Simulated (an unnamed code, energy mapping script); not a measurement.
# GdCuN2: exchange couplings from total energies

Aim: the exchange couplings of GdCuN2 from the energies of a few collinear orders, and the ordering temperature that they give.

Method: PBE with U = 6 eV on Cu d and U = 6 eV on Gd f, ortho-atomic projectors; plane waves, U on orthogonalised atomic orbitals unless named otherwise, collinear spin, no spin–orbit coupling, in the unnamed code.

## Step 1: Set-up

The structure is orthorhombic, space group Amm2 (No. 38). Conventional cell: a = 3.608 Å, b = 4.273 Å, c = 6.886 Å, α = 90.00°, β = 90.00°, γ = 90.00°. Nearest to Gd lie 8 N at 2.51 to 3.11 Å and 6 Cu at 2.97 to 3.02 Å. Cu has 4 N at 2.01 to 2.15 Å nearest. N has 1 N at 1.43 Å and 2 Cu at 2.01 to 2.15 Å and 4 Gd at 2.51 to 3.11 Å nearest. invented: TbFeC2 (Amm2) with Cu for Fe, Gd for Tb, N for C. Farther neighbours and most contacts between anions are not listed.

This cell was built for the study (invented: TbFeC2 (Amm2) with Cu for Fe, Gd for Tb, N for C), not taken from an experiment; the compound need not form in this structure.

The cell was relaxed beforehand in the unnamed code under PBE with U = 6 eV on Cu d and U = 6 eV on Gd f, ortho-atomic projectors, from parallel moments.

The U corrects the self-interaction that lets semilocal functionals spread d and f electrons too far. Its value here is typed, not computed.

## Step 2: A first run with parallel moments

One run in the crystal's own cell, under PBE with U = 5.4 eV on Cu d and U = 5.4 eV on Gd f, ortho-atomic projectors, shows which elements keep a moment. Transition or f elements with 0.3 μB or more enter the spin model; moments induced on other atoms do not.

input.yaml

```yaml
crystal:
  lattice:
    - [3.607706668, 0.0, 0.0]
    - [0.0, 2.136366784, 3.442770583]
    - [0.0, -2.136366784, 3.442770583]
  atoms:
    - { symbol: Gd, position: [0.0, 0.034717703, 0.034717703], spin: 7.0 }
    - { symbol: Cu, position: [0.5, 0.38722167, 0.38722167], spin: 1.0 }
    - { symbol: "N", position: [0.5, 0.513846251, 0.849214286] }
    - { symbol: "N", position: [0.5, 0.849214286, 0.513846251] }
magnetization:
  spin_polarized: true
kpoints:
  mp_grid: { grid: [7, 7, 7] }
hamiltonian:
  xc: pbe
  hubbard:
    sites:
      - { species: Cu, l: d, u_eff: 5.4 }
      - { species: Gd, l: f, u_eff: 5.4 }
    projectors: ortho-atomic
scf:
  occupations: { method: fermi_dirac, width: 0.05 }
output:
  eigenvalues: true
```

Launch:

```bash
> dft run input.yaml --threads 4 --pin off --max-ram 8192MiB --backend cpu --events-out ev --progress --plain --runs-dir out
```

Numbers of over 12 decimals in the logs are rounded to 6 here.

Log:

```text
Engine: dft, aarch64-unknown-linux-gnu
Pseudopotentials: kind: paw
Pseudopotential: Gd, paw, valence charge 18, recommended cutoff 420 eV (normal), Gd.paw
Pseudopotential: Cu, paw, valence charge 19, recommended cutoff 420 eV (normal), Cu.paw
Pseudopotential: N, paw, valence charge 5, recommended cutoff 420 eV (normal), N.paw
Functional definition: PBE
  parameter kappa = 0.804
  parameter beta = 0.066725
  exchange = pbe_x(kappa = kappa, mu = beta*pi^2/3)
  correlation = pbe_c(beta = beta)
Crystal: 4 atoms, lattice volume = 53.070 Å³
Basis set: ecut = 420 eV, 1025 PW (Γ)
Bands: 33, of which v1, the nominal top of the filled ones, is band 24 counted from 1 (23 counted from 0)
Symmetry: 4 space group operations
Space group: Amm2 (ITA 38), of the structure as read, at distance tolerance 3.8e-5 Å
Magnetic group: BNS 38.187 (UNI 285), of the structure as read, at distance tolerance 3.8e-5 Å
k-points: 64 of 343 (time reversal used)
Non-local potential: Gd, projectors of the file, l = 0: 3, l = 1: 2, l = 2: 2, l = 3: 3
Non-local potential: Cu, projectors of the file, l = 0: 3, l = 1: 2, l = 2: 3, l = 3: 1
Non-local potential: N, projectors of the file, l = 0: 2, l = 1: 2, l = 2: 1
PAW form: soft (Blöchl's): semilocal exchange-correlation on the pseudo side does not see the compensation charge
PAW one-centre angular grid: Gd, 590 points (default); XC on 64 Gauss nodes
PAW one-centre angular grid: Cu, 590 points (default); XC on 64 Gauss nodes
PAW one-centre angular grid: N, 110 points (default); XC on 64 Gauss nodes
Initial density: superposition of atomic densities (chi_scale 0.1, normalization cell, long waves kept (reshape's long-wave potential 0.00 eV rms))
Starting moments: Σ|m| = 8 μB on 2 of 4 sites
Initial wavefunctions: pseudopotential atomic-orbital guess
Functional: x = pbe(κ = 0.804, μ = 0.219515), c = pbe(β = 0.066725)
SCF iter   1: F=—  HF=-16726.151668 eV  |F-HF|=—  |Δ(HF+E_count)|=         —  Δρ=9.26e-2 (↑8.72e-2 ↓9.26e-2)  dr2=1.50e1  dr2_m=2.24e-1  M=7.338 μB ∫|m|=7.431 μB  β_m=0.30  ethr=3.10e-3  ⟨swp⟩=5.8  Hψ=14532  notcnv=0
Mixer restart at iter 1: flushing history
preconditioner: auto → Kerker (q_TF=auto, 2.674 Å⁻¹)  [metal: Δε(μ)=0.034 eV  Ē_g=11.371 eV  σ=0.050 eV  W_gap=0.16  n_scr=20 (ndim 8)  ℏωp=31.0 eV  f_vac=0.000  D(μ)=2.40/eV (n_scr^D=20)]
spin=Collinear: Kerker preconditioning applied to the charge; magnetization (m = ρ↑ − ρ↓) channel mixes plain (no charge-response kernel on spin).
SCF iter   2: F=—  HF=-16724.562362 eV  |F-HF|=—  |Δ(HF+E_count)|=    1.59e0  Δρ=3.34e-2 (↑3.34e-2 ↓3.26e-2)  dr2=1.73e0  dr2_m=1.60e-1  M=7.152 μB ∫|m|=7.277 μB  β_m=0.31  ethr=3.10e-3  ⟨swp⟩=2.9  Hψ=9776  notcnv=0  defer=109
[...]
SCF iter   9: F=—  HF=-16724.489245 eV  |F-HF|=—  |Δ(HF+E_count)|=   7.64e-6  Δρ=1.10e-4 (↑1.10e-4 ↓9.94e-5)  dr2=4.04e-5  dr2_m=2.26e-7  M=7.090 μB ∫|m|=7.316 μB  β_m=0.96  ethr=6.23e-7  ⟨swp⟩=2.5  Hψ=6340  notcnv=0  defer=168
SCF iter  10: F=—  HF=-16724.489255 eV  |F-HF|=—  |Δ(HF+E_count)|=   9.96e-6  Δρ=9.43e-5 (↑9.14e-5 ↓9.43e-5)  dr2=1.48e-5  dr2_m=1.26e-7  M=7.090 μB ∫|m|=7.316 μB  β_m=0.94  ethr=8.59e-8  ⟨swp⟩=2.2  Hψ=6353  notcnv=0  defer=168
SCF iter  11: F=—  HF=-16724.489253 eV  |F-HF|=—  |Δ(HF+E_count)|=   1.59e-6  Δρ=3.40e-5 (↑3.31e-5 ↓3.40e-5)  dr2=1.82e-6  dr2_m=3.20e-9  M=7.090 μB ∫|m|=7.316 μB  β_m=0.89  ethr=3.15e-8  ⟨swp⟩=2.4  Hψ=6669  notcnv=0  defer=168
SCF iter  12: F=—  HF=-16724.489253 eV  |F-HF|=—  |Δ(HF+E_count)|=   2.65e-7  Δρ=8.48e-6 (↑8.48e-6 ↓7.89e-6)  dr2=1.57e-7  dr2_m=4.82e-10  M=7.090 μB ∫|m|=7.316 μB  β_m=0.94  ethr=3.87e-9  ⟨swp⟩=2.5  Hψ=7101  notcnv=0  defer=168
SCF iter  13: F=-16724.489253 eV  HF=-16724.489253 eV  |F-HF|=5.71e-8  |Δ(HF+E_count)|=   2.08e-8  Δρ=4.82e-6 (↑4.56e-6 ↓4.82e-6)  dr2=4.35e-8  dr2_m=6.80e-11  M=7.090 μB ∫|m|=7.316 μB  ethr=2.13e-10  ⟨swp⟩=7.1  Hψ=14660  notcnv=0
SCF 1 converged in 13 iterations: F = -16724.489253 eV  dr2 = 4.35e-8
[...]
SCF converged after 13 iterations
Magnetization: 7.0905 μB (27.0452 up, 19.9548 down)
Absolute magnetization: 7.3221 μB (∫|ρ↑−ρ↓|, with the PAW one-centre terms)
Spin contamination: 0.0407 ħ² per cell (⟨S²⟩ above its minimum at these occupations)
Per-site moments (μB) at R_I (Å): [(6.952980, 1.034700), (-0.00576694, 0.827266), (-0.034067, 0.591087), (-0.034067, 0.591087)]
Free energy (F): -16724.489253 eV
Harris-Foulkes:  -16724.489253 eV  (|F-HF|=5.71e-8)
Internal energy: -16724.480373 eV  (E = F + TS)
E sigma→0 (E₀):  -16724.484813 eV
Entropy (-TS):   -0.008879 eV (-2.220 meV/atom)
Fermi energy:    14.550545 eV
--- Per-component energies (eV) ---
  E_band       = -392.701860
  E_kinetic    = 964.089727
  E_local      = -7159.812921  (includes V_loc(G=0)·N_el)
  E_nonlocal   = 776.290358
  E_hartree    = 3097.787095
  E_xc         = -442.945362
  E_vxc        = -521.178177  (∫ρ·V_xc dr)
  E_hubbard    = 0.875048  (on-site DFT+U / exact-exchange correction)
  E_vhub       = -43.541030  (the Hubbard potential's part of the band-sum identity)
  E_paw        = -8371.508200  (= ΣΔE_a)
  E_vpaw       = -604.136803  (= ΣTr[D̂ρ^β])
  E_aug_tail   = 0.000478  (compensation charges beyond the density's cutoff)
  E_ewald      = -5589.256595
  E_smearing   = -0.008879  (= −TS)
  E_closure    = -0.000000  (closes the sum)
  Σ components = -16724.489253   (vs F -16724.489253, Δ=0.00e0)
--- Band table (eV; the first three rows and the last of 128) ---
  k-point 0 ↑: bands = [... 20 lower, 9.3430, 9.3915, 9.7645, 10.3981, 10.7475, 12.5810, 13.5246, 13.6337, ... 5 higher]
  k-point 1 ↑: bands = [... 20 lower, 9.1691, 9.3512, 9.8607, 10.1722, 10.7371, 12.3191, 13.7581, 14.0761, ... 5 higher]
  k-point 2 ↑: bands = [... 20 lower, 9.0905, 9.3223, 9.8062, 10.0895, 10.6235, 12.1701, 13.8863, 15.1025, ... 5 higher]
  k-point 63 ↓: bands = [... 20 lower, 15.3420, 16.8941, 16.9914, 17.0332, 17.0454, 17.0721, 17.1398, 17.1597, ... 5 higher]
Occupation matrices written to <dir>
```

Wall time 11 s (4 threads of Arm Neoverse V1, shared host); peak memory 0.59 GiB.

Spin moment in the sphere by atom:

```csv
atom,spin moment in the sphere (μB)
Gd1,6.95
Cu2,-0.01
N3,-0.03
N4,-0.03
```

The run ends ferromagnetic; Gd carries the moments.

## Step 3: A run to fix the orbital filling

A corrected shell can settle in several orbital fillings. One parallel run, with an occupation width a fifth wider than the orders use, therefore is to supply the occupation matrices. All orders start from them.

input.yaml

```yaml
crystal:
  lattice:
    - [3.607706668, 0.0, 0.0]
    - [0.0, 2.136366784, 3.442770583]
    - [0.0, -2.136366784, 3.442770583]
  atoms:
    - { symbol: Gd, position: [0.0, 0.034717703, 0.034717703], spin: 7.0 }
    - { symbol: Cu, position: [0.5, 0.38722167, 0.38722167] }
    - { symbol: "N", position: [0.5, 0.513846251, 0.849214286] }
    - { symbol: "N", position: [0.5, 0.849214286, 0.513846251] }
magnetization:
  spin_polarized: true
kpoints:
  mp_grid: { grid: [10, 10, 10] }
hamiltonian:
  xc: pbe
  hubbard:
    sites:
      - { species: Cu, l: d, u_eff: 6.0 }
      - { species: Gd, l: f, u_eff: 6.0 }
    projectors: ortho-atomic
scf:
  occupations: { method: fermi_dirac, width: 0.06 }
output:
  eigenvalues: true
```

Log:

```text
[...]
Crystal: 4 atoms, lattice volume = 53.070 Å³
Basis set: ecut = 420 eV, 1025 PW (Γ)
Bands: 33, of which v1, the nominal top of the filled ones, is band 24 counted from 1 (23 counted from 0)
Symmetry: 4 space group operations
[...]
k-points: 186 of 1000 (time reversal used)
[...]
Starting moments: Σ|m| = 7 μB on 1 of 4 sites
[...]
SCF iter   1: F=—  HF=-16725.917990 eV  |F-HF|=—  |Δ(HF+E_count)|=         —  Δρ=8.10e-2 (↑8.10e-2 ↓7.63e-2)  dr2=1.18e1  dr2_m=1.76e-1  M=7.053 μB ∫|m|=7.143 μB  β_m=0.30  ethr=3.10e-3  ⟨swp⟩=5.8  Hψ=42226  notcnv=0  defer=5
[...]
SCF iter  14: F=-16724.397273 eV  HF=-16724.397273 eV  |F-HF|=5.82e-9  |Δ(HF+E_count)|=   1.17e-8  Δρ=1.60e-6 (↑1.49e-6 ↓1.60e-6)  dr2=6.76e-9  dr2_m=1.71e-10  M=7.116 μB ∫|m|=7.323 μB  ethr=2.13e-10  ⟨swp⟩=7.6  Hψ=31866  notcnv=0
SCF 1 converged in 14 iterations: F = -16724.397273 eV  dr2 = 6.76e-9
[...]
SCF converged after 14 iterations
Magnetization: 7.1159 μB (27.0580 up, 19.9420 down)
Absolute magnetization: 7.3291 μB (∫|ρ↑−ρ↓|, with the PAW one-centre terms)
[...]
Per-site moments (μB) at R_I (Å): [(6.959965, 1.034700), (-0.00240271, 0.827266), (-0.032127, 0.591087), (-0.032127, 0.591087)]
Free energy (F): -16724.397273 eV
[...]
Internal energy: -16724.385840 eV  (E = F + TS)
E sigma→0 (E₀):  -16724.391557 eV
Entropy (-TS):   -0.011433 eV (-2.858 meV/atom)
Fermi energy:    14.529529 eV
[...]
--- Band table (eV; the first three rows and the last of 372) ---
  k-point 0 ↑: bands = [... 20 lower, 9.1388, 9.1861, 9.7573, 10.2907, 10.5915, 12.5792, 13.4926, 13.6278, ... 5 higher]
  k-point 1 ↑: bands = [... 20 lower, 9.0835, 9.1540, 9.7833, 10.1556, 10.6144, 12.4024, 13.6951, 13.8033, ... 5 higher]
  k-point 2 ↑: bands = [... 20 lower, 8.8682, 9.1384, 9.8800, 9.9052, 10.5827, 12.1925, 13.8198, 14.4368, ... 5 higher]
  k-point 185 ↓: bands = [... 20 lower, 15.4587, 17.1593, 17.2313, 17.2841, 17.2918, 17.3289, 17.3973, 17.4184, ... 5 higher]
Occupation matrices written to <dir>
```

Elapsed: 30 s, on 4 threads; peak memory 0.94 GiB; 1.9 min of CPU time.

Numbers from this step:

```yaml
final_state: ferromagnetic
electrons_in_the_corrected_shells: 7.040, 9.740 e
largest_moment: 6.96 μB
```

(Continued in part 2 of 4.)

[Logs and program files are shortened in this print: banners, set-up blocks, solver, clock and traceback lines can be left out without a mark of their own.]

[Logs are printed without paths, hosts, clocks, repeated set-up lines and the standing remarks that a program may print on its own settings, such as how far it seeks lower states.]

[Hosts, paths, dates, database ids (printed as entryN), source tags and the programs' standing remarks are cut or masked in the printed files.]

[Where a cell is said to come from a database of computed structures, the database is the Materials Project.]
